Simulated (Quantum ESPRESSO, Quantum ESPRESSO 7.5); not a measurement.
# 1T-PbI2, 1 layer: parallel layout and speed

Which layout of ranks, pools and threads suits 1T-PbI2, 1 layer? The physics should not care; the clock does.

Method: plane-wave DFT, PBE, SPMS norm-conserving pseudopotentials, in Quantum ESPRESSO 7.5.

### 1. Set-up

The cell holds 3 atoms: 2 I and 1 Pb. Cell: a = 4.660 Å, b = 4.660 Å, c = 18.789 Å, α = 90.0°, β = 90.0°, γ = 120.0°. It derives from PbI2. Vacuum lies along c.

### 2. Ground state: 4 ranks, 4 pools, 1 thread a rank

The first run is the reference of the series.

Input file c0.in:

```
&control
  prefix = 'c0'
  outdir = './out'
  pseudo_dir = './pseudo'
  calculation = 'scf'
  tprnfor = .true.
/
&system
  ibrav = 0
  nat = 3
  ntyp = 2
  ecutwfc = 60
  ecutrho = 240
  occupations = 'smearing'
  smearing = 'fd'
  degauss = 0.004
  assume_isolated = 'esm'
  esm_bc = 'bc1'
/
&electrons
  conv_thr = 1e-07
  mixing_beta = 0.4
  electron_maxstep = 120
  mixing_mode = 'local-TF'
/
ATOMIC_SPECIES
  I   126.9045  53_I_7_2.3_2.5_pbe_n_v1.0.upf
  Pb  207.2000  82_Pb_14_3.0_3.1_pbe_n_v1.0.upf
CELL_PARAMETERS angstrom
  4.66000000000000 0.00000000000000 0.00000000000000
  -2.33000000000000 4.03567838163548 0.00000000000000
  0.00000000000000 0.00000000000000 18.78885438199983
ATOMIC_POSITIONS crystal
  I   0.666666666667 0.333333333333 -0.047604136624
  Pb  0.000000000000 0.000000000000 0.000000000000
  I   0.333333333333 0.666666666667 0.047604136624
K_POINTS automatic
  6 6 1 0 0 0
```

Launch:

```bash
> OMP_NUM_THREADS=1 mpirun -n 4 pw.x -nk 4 -in c0.in > c0.out
```

The program printed:

```text
Program PWSCF v.7.5 starts
[citation notice left out]

     Parallel version (MPI & OpenMP), running on       4 processor cores
     Number of MPI processes:                 4
     Threads/MPI process:                     1

     MPI processes distributed on     1 nodes
[...]
Current dimensions of program PWSCF are:
     Max number of different atomic species (ntypx) = 10
     Max number of k-points (npk) =  40000
     Max angular momentum in pseudopotentials (lmaxx) =  4
     Message from routine setup:
     using ibrav=0 with symmetry is DISCOURAGED, use correct ibrav instead

     K-points division:     npool     =       4
     Subspace diagonalization in iterative solution of the eigenvalue problem:
     a serial algorithm will be used

     G-vector sticks info
     --------------------
     sticks:   dense  smooth     PW     G-vecs:    dense   smooth      PW
     Sum        1285    1285    361               149911   149911   22473

     Using Slab Decomposition

     bravais-lattice index     =            0
     lattice parameter (alat)  =       8.8061  a.u.
     unit-cell volume          =    2384.5112 (a.u.)^3
     number of atoms/cell      =            3
     number of atomic types    =            2
     number of electrons       =        28.00
     number of Kohn-Sham states=           18
     kinetic-energy cutoff     =      60.0000  Ry
     charge density cutoff     =     240.0000  Ry
     scf convergence threshold =      1.0E-07
     mixing beta               =       0.4000
     number of iterations used =            8  local-TF  mixing
     Exchange-correlation= PBE
                           (   1   4   3   4   0   0   0)

     Effective Screening Medium Method
     =================================
     Boundary Conditions: Vacuum-Slab-Vacuum
     total charge in unit cell        =   0.0000
     grid points for fit at edges     =        4

     celldm(1)=   8.806124  celldm(2)=   0.000000  celldm(3)=   0.000000
     celldm(4)=   0.000000  celldm(5)=   0.000000  celldm(6)=   0.000000

     crystal axes: (cart. coord. in units of alat)
               a(1) = (   1.000000   0.000000   0.000000 )
               a(2) = (  -0.500000   0.866025   0.000000 )
               a(3) = (   0.000000   0.000000   4.031943 )

     reciprocal axes: (cart. coord. in units 2 pi/alat)
               b(1) = (  1.000000  0.577350 -0.000000 )
               b(2) = (  0.000000  1.154701  0.000000 )
               b(3) = (  0.000000 -0.000000  0.248019 )

     PseudoPot. # 1 for I  read from file:
     ./pseudo/53_I_7_2.3_2.5_pbe_n_v1.0.upf
     Pseudo is Norm-conserving + core correction, Zval =  7.0
     Generated using ONCVPSP code by D. R. Hamann
     Using radial grid of 1188 points,  6 beta functions with:
                l(1) =   0
                l(2) =   0
                l(3) =   1
                l(4) =   1
                l(5) =   2
                l(6) =   2

     PseudoPot. # 2 for Pb read from file:
     ./pseudo/82_Pb_14_3.0_3.1_pbe_n_v1.0.upf
     Pseudo is Norm-conserving + core correction, Zval = 14.0
     Generated using ONCVPSP code by D. R. Hamann
     Using radial grid of 1692 points,  6 beta functions with:
                l(1) =   0
                l(2) =   0
                l(3) =   1
                l(4) =   1
                l(5) =   2
                l(6) =   2

     atomic species   valence    mass     pseudopotential
     I                 7.00   126.90450     I ( 1.00)
     Pb               14.00   207.20000     Pb( 1.00)

     12 Sym. Ops., with inversion, found

   Cartesian axes

     site n.     atom                  positions (alat units)
         1        I      tau(   1) = (   0.5000000   0.2886751  -0.1919372  )
         2        Pb     tau(   2) = (   0.0000000   0.0000000   0.0000000  )
         3        I      tau(   3) = (  -0.0000000   0.5773503   0.1919372  )

     number of k points=     7  Fermi-Dirac smearing, width (Ry)=  0.0040
                       cart. coord. in units 2pi/alat
        k(    1) = (   0.0000000   0.0000000   0.0000000), wk =   0.0555556
        k(    2) = (   0.0000000   0.1924501   0.0000000), wk =   0.3333333
        k(    3) = (   0.0000000   0.3849002   0.0000000), wk =   0.3333333
        k(    4) = (   0.0000000  -0.5773503   0.0000000), wk =   0.1666667
        k(    5) = (   0.1666667   0.2886751   0.0000000), wk =   0.3333333
        k(    6) = (   0.1666667   0.4811252   0.0000000), wk =   0.6666667
        k(    7) = (   0.3333333   0.5773503   0.0000000), wk =   0.1111111

     Dense  grid:   149911 G-vectors     FFT dimensions: (  45,  45, 180)

     Estimated max dynamical RAM per process >     189.81 MB

     Estimated total dynamical RAM >     649.43 MB

     Initial potential from superposition of free atoms

     starting charge      27.9977, renormalised to      28.0000

     negative rho (up, down):  6.206E-06 0.000E+00
     Starting wfcs are   17 randomized atomic wfcs +    1 random wfcs

     total cpu time spent up to now is        0.8 secs

     per-process dynamical memory:   105.6 Mb

     Self-consistent Calculation

     iteration #  1     ecut=    60.00 Ry     beta= 0.40
     Davidson diagonalization with overlap
     ethr =  1.00E-02,  avg # of iterations = 12.1

     Threshold (ethr) on eigenvalues was too large:
     Diagonalizing with lowered threshold

     Davidson diagonalization with overlap
     c_bands:  1 eigenvalues not converged
     ethr =  1.71E-04,  avg # of iterations = 16.6

     total cpu time spent up to now is        5.2 secs

     total energy              =    -177.37409638 Ry
     estimated scf accuracy    <       0.03255923 Ry

     iteration #  2     ecut=    60.00 Ry     beta= 0.40
[...]
negative rho (up, down):  1.664E-06 0.000E+00

[...]
total energy              =    -177.36669896 Ry
     estimated scf accuracy    <       0.01849799 Ry

     iteration #  3     ecut=    60.00 Ry     beta= 0.40
[...]
total energy              =    -177.37257366 Ry
     estimated scf accuracy    <       0.00069801 Ry

     iteration #  4     ecut=    60.00 Ry     beta= 0.40
[...]
c_bands:  1 eigenvalues not converged
[...]
total energy              =    -177.37452255 Ry
     estimated scf accuracy    <       0.00040521 Ry

     iteration #  5     ecut=    60.00 Ry     beta= 0.40
[...]
total energy              =    -177.37452040 Ry
     estimated scf accuracy    <       0.00027515 Ry

     iteration #  6     ecut=    60.00 Ry     beta= 0.40
[...]
total energy              =    -177.37456040 Ry
     estimated scf accuracy    <       0.00006723 Ry

     iteration #  7     ecut=    60.00 Ry     beta= 0.40
[...]
total energy              =    -177.37458436 Ry
     estimated scf accuracy    <       0.00005435 Ry

     iteration #  8     ecut=    60.00 Ry     beta= 0.40
[...]
negative rho (up, down):  1.826E-07 0.000E+00

[...]
total energy              =    -177.37456187 Ry
     estimated scf accuracy    <       0.00001590 Ry

     iteration #  9     ecut=    60.00 Ry     beta= 0.40
[...]
total energy              =    -177.37454415 Ry
     estimated scf accuracy    <       0.00001792 Ry

     iteration # 10     ecut=    60.00 Ry     beta= 0.40
[...]
negative rho (up, down):  1.312E-05 0.000E+00

[...]
total energy              =    -177.37449073 Ry
     estimated scf accuracy    <       0.00001246 Ry

     iteration # 11     ecut=    60.00 Ry     beta= 0.40
[...]
negative rho (up, down):  2.805E-06 0.000E+00

[...]
total energy              =    -177.37449189 Ry
     estimated scf accuracy    <       0.00000131 Ry

     iteration # 12     ecut=    60.00 Ry     beta= 0.40
[...]
total energy              =    -177.37449812 Ry
     estimated scf accuracy    <       0.00000182 Ry

     iteration # 13     ecut=    60.00 Ry     beta= 0.40
[...]
total energy              =    -177.37448501 Ry
     estimated scf accuracy    <       0.00000125 Ry

     iteration # 14     ecut=    60.00 Ry     beta= 0.40
[...]
total energy              =    -177.37448371 Ry
     estimated scf accuracy    <       0.00000034 Ry

     iteration # 15     ecut=    60.00 Ry     beta= 0.40
[...]
End of self-consistent calculation

          k = 0.0000 0.0000 0.0000 ( 18747 PWs)   bands (ev):

   -21.9114 -21.8642 -21.8642 -21.6770 -21.6770 -19.7996 -17.0106 -10.8281
    -8.3662  -8.3662  -8.2971  -8.2971  -7.4445  -7.3039  -2.8202  -1.9620
    -1.9620  -0.5888

          k = 0.0000 0.1925 0.0000 ( 18681 PWs)   bands (ev):

   -21.9107 -21.8552 -21.8519 -21.6813 -21.6771 -19.6353 -17.0057 -11.9915
    -9.4899  -9.2851  -7.7220  -7.1196  -6.7180  -6.2647  -2.9992  -2.1527
    -1.7269  -0.3930

          k = 0.0000 0.3849 0.0000 ( 18721 PWs)   bands (ev):

   -21.9930 -21.8283 -21.7641 -21.6879 -21.6761 -19.1299 -17.2011 -13.4624
   -10.2882  -9.6116  -7.6979  -6.3029  -6.2945  -5.2558  -2.8059  -0.8442
    -0.6936   0.3294

          k = 0.0000-0.5774 0.0000 ( 18740 PWs)   bands (ev):

   -22.0341 -21.8171 -21.7259 -21.6884 -21.6747 -18.6296 -17.5932 -13.9767
   -10.5712  -9.6526  -7.7314  -6.6069  -6.0412  -4.5605  -2.4940   0.0674
     0.2142   0.6628

          k = 0.1667 0.2887 0.0000 ( 18711 PWs)   bands (ev):

   -21.9474 -21.8710 -21.7762 -21.6860 -21.6772 -19.2873 -17.0926 -13.2425
   -10.2997  -9.0704  -7.4358  -7.2027  -6.2503  -5.3708  -2.6301  -1.4291
    -1.2657   0.1143

          k = 0.1667 0.4811 0.0000 ( 18724 PWs)   bands (ev):

   -21.9943 -21.8612 -21.7292 -21.6883 -21.6775 -18.6417 -17.4819 -14.2689
   -10.3339  -9.4885  -7.3727  -6.9903  -6.0075  -5.0067  -1.9327  -0.8125
     0.3085   0.5448

[...]
the Fermi energy is    -3.7996 ev

!    total energy              =    -177.37448301 Ry
     estimated scf accuracy    <       0.00000008 Ry
     smearing contrib. (-TS)   =      -0.00000002 Ry
     internal energy E=F+TS    =    -177.37448299 Ry

     The total energy is F=E-TS. E is the sum of the following terms:
     one-electron contribution =     257.39021135 Ry
     hartree contribution      =    -126.88220650 Ry
     xc contribution           =     -47.78865397 Ry
     ewald contribution        =    -260.09383387 Ry

     convergence has been achieved in  15 iterations

     Forces acting on atoms (cartesian axes, Ry/au):

     atom    1 type  1   force =     0.00000000   -0.00000000   -0.16492873
     atom    2 type  2   force =     0.00000000    0.00000000    0.00000000
     atom    3 type  1   force =     0.00000000    0.00000000    0.16492873

     Total force =     0.233244     Total SCF correction =     0.000074

[...]
=------------------------------------------------------------------------------=
   JOB DONE.
=------------------------------------------------------------------------------=
[...]
```

Elapsed: 34 s, on 4 MPI ranks of Arm Neoverse V2, shared host; peak memory 0.65 GiB; 2.2 min of CPU time.

Read from the output:

```
free energy                                                    : -2413.3028 eV
Fermi energy                                                   : -3.800 eV
valence top, on the run's zero                                 : -4.560 eV
conduction bottom, on the run's zero                           : -2.999 eV
gap by band count                                              : 1.561 eV
vacuum line at the lower end of the cell, over the valence top : 4.560 eV
vacuum line at the upper end of the cell, over the valence top : 4.560 eV
```

Electrostatic potential energy of an electron; zero at the highest filled level of the SCF mesh. Table of potential energy, planar mean by z:

```
z (Å)  potential energy, planar mean (eV)
   -9                                4.56
   -8                                4.56
   -7                                4.56
   -6                                4.56
   -5                                4.56
   -4                                4.55
   -3                                4.45
   -2                                2.65
   -1                               -11.9
    0                               -13.2
    1                               -11.9
    2                                2.65
    3                                4.45
    4                                4.55
    5                                4.56
    6                                4.56
    7                                4.56
    8                                4.56
    9                                4.56
```

The program's own clock; routines nest. Time by routine:

```
     routine  wall time (s)  calls
       PWSCF          33.28      1
   electrons           32.2      1
     c_bands          18.46     16
     cegterg          14.94     32
       h_psi          12.72    243
        fftw          11.54   4590
    vloc_psi          10.99    243
     mix_rho           9.83     16
        ffts           5.73   1412
    sum_band           2.12     16
    v_of_rho            1.6     16
  add_vuspsi           0.88    243
      calbec           0.86    251
h_psi:calbec           0.81    243
```

The vacuum levels are read from the outermost 0.7 Å of the cell on either side.

The run needed 15 iterations to bring the estimated error under 1e-07 Ry; the largest force on any atom, held or free, is 4.24 eV/Å, so this geometry is far from relaxed and its levels are not those of the real material.

Inside the slab this potential holds the local part of the pseudopotentials, which can be repulsive at the nuclei; only its value in the vacuum has a meaning of its own.

### 3. Ground state: 4 ranks, 2 pools, 1 thread a rank

c1.in is the input of step 2 with these lines changed:

```diff
@@ -1,3 +1,3 @@
 &control
-  prefix = 'c0'
+  prefix = 'c1'
   outdir = './out'
```

Launch:

```bash
> OMP_NUM_THREADS=1 mpirun -n 4 pw.x -nk 2 -in c1.in > c1.out
```

The program printed:

```text
[banner, memory and clock lines left out]
Program PWSCF v.7.5 starts
[...]
Message from routine setup:
[...]
number of electrons       =        28.00
     number of Kohn-Sham states=           18
     kinetic-energy cutoff     =      60.0000  Ry
     charge density cutoff     =     240.0000  Ry
[...]
number of k points=     7  Fermi-Dirac smearing, width (Ry)=  0.0040
[...]
Dense  grid:   149911 G-vectors     FFT dimensions: (  45,  45, 180)
[...]
negative rho (up, down):  6.206E-06 0.000E+00
     Starting wfcs are   17 randomized atomic wfcs +    1 random wfcs
[...]
estimated scf accuracy    <       0.03246126 Ry
[...]
negative rho (up, down):  1.690E-06 0.000E+00
[...]
estimated scf accuracy    <       0.01845316 Ry
[...]
estimated scf accuracy    <       0.00071309 Ry
[...]
estimated scf accuracy    <       0.00041215 Ry
[...]
estimated scf accuracy    <       0.00023502 Ry
[...]
estimated scf accuracy    <       0.00007652 Ry
[...]
estimated scf accuracy    <       0.00006064 Ry
[...]
estimated scf accuracy    <       0.00001719 Ry
[...]
estimated scf accuracy    <       0.00003748 Ry
[...]
negative rho (up, down):  5.052E-07 0.000E+00
[...]
estimated scf accuracy    <       0.00001469 Ry
[...]
negative rho (up, down):  2.826E-07 0.000E+00
[...]
estimated scf accuracy    <       0.00000457 Ry
[...]
negative rho (up, down):  1.311E-07 0.000E+00
[...]
estimated scf accuracy    <       0.00000438 Ry
[...]
negative rho (up, down):  8.126E-06 0.000E+00
[...]
estimated scf accuracy    <       0.00000311 Ry
[...]
estimated scf accuracy    <       0.00000170 Ry
[...]
negative rho (up, down):  2.669E-07 0.000E+00
[...]
estimated scf accuracy    <       0.00000048 Ry
[...]
negative rho (up, down):  4.620E-07 0.000E+00
[...]
estimated scf accuracy    <       0.00000013 Ry
[...]
the Fermi energy is    -3.8004 ev
!    total energy              =    -177.37448306 Ry
     estimated scf accuracy    <          5.4E-09 Ry
     smearing contrib. (-TS)   =      -0.00000002 Ry
     internal energy E=F+TS    =    -177.37448305 Ry
[...]
one-electron contribution =     257.39049765 Ry
     hartree contribution      =    -126.88235685 Ry
     xc contribution           =     -47.78878997 Ry
     ewald contribution        =    -260.09383387 Ry
     convergence has been achieved in  17 iterations
[...]
Total force =     0.233285     Total SCF correction =     0.000011
[...]
```

The job ended after 32 s (4 MPI ranks; peak memory 0.48 GiB).

Numbers from this step:

- valence top, on the run's zero: -4.561 eV
- conduction bottom, on the run's zero: -3.000 eV
- gap by band count: 1.562 eV
- vacuum line at the lower end of the cell, over the valence top: 4.561 eV
- vacuum line at the upper end of the cell, over the valence top: 4.561 eV

The program's own clock; routines nest. Time by routine:

```
     routine  wall time (s)  calls
       PWSCF          31.21      1
   electrons          30.41      1
     c_bands          21.13     18
     cegterg          19.26     72
       h_psi          16.56    622
        fftw          15.33  10360
    vloc_psi          14.49    622
     mix_rho           5.82     18
        ffts           3.42   1648
    sum_band            2.4     18
  add_vuspsi           1.03    622
      calbec           1.03    638
h_psi:calbec           0.98    622
    v_of_rho           0.91     18
```

Counted from each run's own zero (the valence top), the vacuum level differs from the first run's by +1 meV.

### 4. Self-consistent run: 4 ranks, 1 pool, 1 thread a rank

c2.in is the input of step 3 with these lines changed:

```diff
@@ -1,3 +1,3 @@
 &control
-  prefix = 'c1'
+  prefix = 'c2'
   outdir = './out'
```

Launch:

```bash
> OMP_NUM_THREADS=1 mpirun -n 4 pw.x -nk 1 -in c2.in > c2.out
```

The program printed:

```text
[banner, memory and clock lines left out]
Program PWSCF v.7.5 starts
[...]
Message from routine setup:
[...]
number of electrons       =        28.00
     number of Kohn-Sham states=           18
     kinetic-energy cutoff     =      60.0000  Ry
     charge density cutoff     =     240.0000  Ry
[...]
number of k points=     7  Fermi-Dirac smearing, width (Ry)=  0.0040
[...]
Dense  grid:   149911 G-vectors     FFT dimensions: (  45,  45, 180)
[...]
negative rho (up, down):  6.206E-06 0.000E+00
     Starting wfcs are   17 randomized atomic wfcs +    1 random wfcs
[...]
estimated scf accuracy    <       0.03242018 Ry
[...]
negative rho (up, down):  1.506E-06 0.000E+00
[...]
estimated scf accuracy    <       0.01840397 Ry
[...]
estimated scf accuracy    <       0.00072616 Ry
[...]
estimated scf accuracy    <       0.00040423 Ry
[...]
estimated scf accuracy    <       0.00030433 Ry
[...]
estimated scf accuracy    <       0.00009176 Ry
[...]
estimated scf accuracy    <       0.00012882 Ry
[...]
estimated scf accuracy    <       0.00001456 Ry
[...]
estimated scf accuracy    <       0.00006143 Ry
[...]
negative rho (up, down):  7.142E-07 0.000E+00
[...]
estimated scf accuracy    <       0.00004438 Ry
[...]
estimated scf accuracy    <       0.00000272 Ry
[...]
estimated scf accuracy    <       0.00000108 Ry
[...]
estimated scf accuracy    <       0.00000077 Ry
[...]
estimated scf accuracy    <       0.00000016 Ry
[...]
the Fermi energy is    -3.8007 ev
!    total energy              =    -177.37448306 Ry
     estimated scf accuracy    <       0.00000001 Ry
     smearing contrib. (-TS)   =      -0.00000002 Ry
     internal energy E=F+TS    =    -177.37448304 Ry
[...]
one-electron contribution =     257.38968546 Ry
     hartree contribution      =    -126.88141765 Ry
     xc contribution           =     -47.78891698 Ry
     ewald contribution        =    -260.09383387 Ry
     convergence has been achieved in  15 iterations
[...]
Total force =     0.233210     Total SCF correction =     0.000028
[...]
```

The job ended after 23 s (4 MPI ranks; peak memory 0.39 GiB; 93 s of CPU time).

Numbers from this step:

- Fermi energy: -3.801 eV
- valence top, on the run's zero: -4.562 eV
- vacuum line at the lower end of the cell, over the valence top: 4.562 eV
- vacuum line at the upper end of the cell, over the valence top: 4.562 eV

The program's own clock; routines nest. Time by routine:

| routine | wall time (s) | calls |
| --- | --- | --- |
| PWSCF | 22.84 | 1 |
| electrons | 22.23 | 1 |
| c_bands | 17.35 | 16 |
| cegterg | 16.82 | 112 |
| h_psi | 14.25 | 1030 |
| fftw | 13.05 | 17646 |
| vloc_psi | 12.46 | 1030 |
| mix_rho | 2.6 | 16 |
| sum_band | 1.81 | 16 |
| ffts | 1.49 | 1414 |
| calbec | 0.91 | 1058 |
| add_vuspsi | 0.88 | 1030 |
| h_psi:calbec | 0.87 | 1030 |
| v_of_rho | 0.49 | 16 |

Counted from each run's own zero (the valence top), the vacuum level differs from the first run's by +1 meV.

(Continued in part 2 of 2.)

[Logs are printed without paths, hosts, clocks, repeated set-up lines and the standing remarks that a program may print on its own settings, such as how far it seeks lower states.]

[Hosts, paths, dates, database ids (printed as entryN), source tags and the programs' standing remarks are cut or masked in the printed files.]

[Maps of the electrostatic potential energy from the unnamed code leave out the sawtooth potential of an applied field or a dipole correction, so their vacuum need not be flat; planar profiles and work functions include it.]
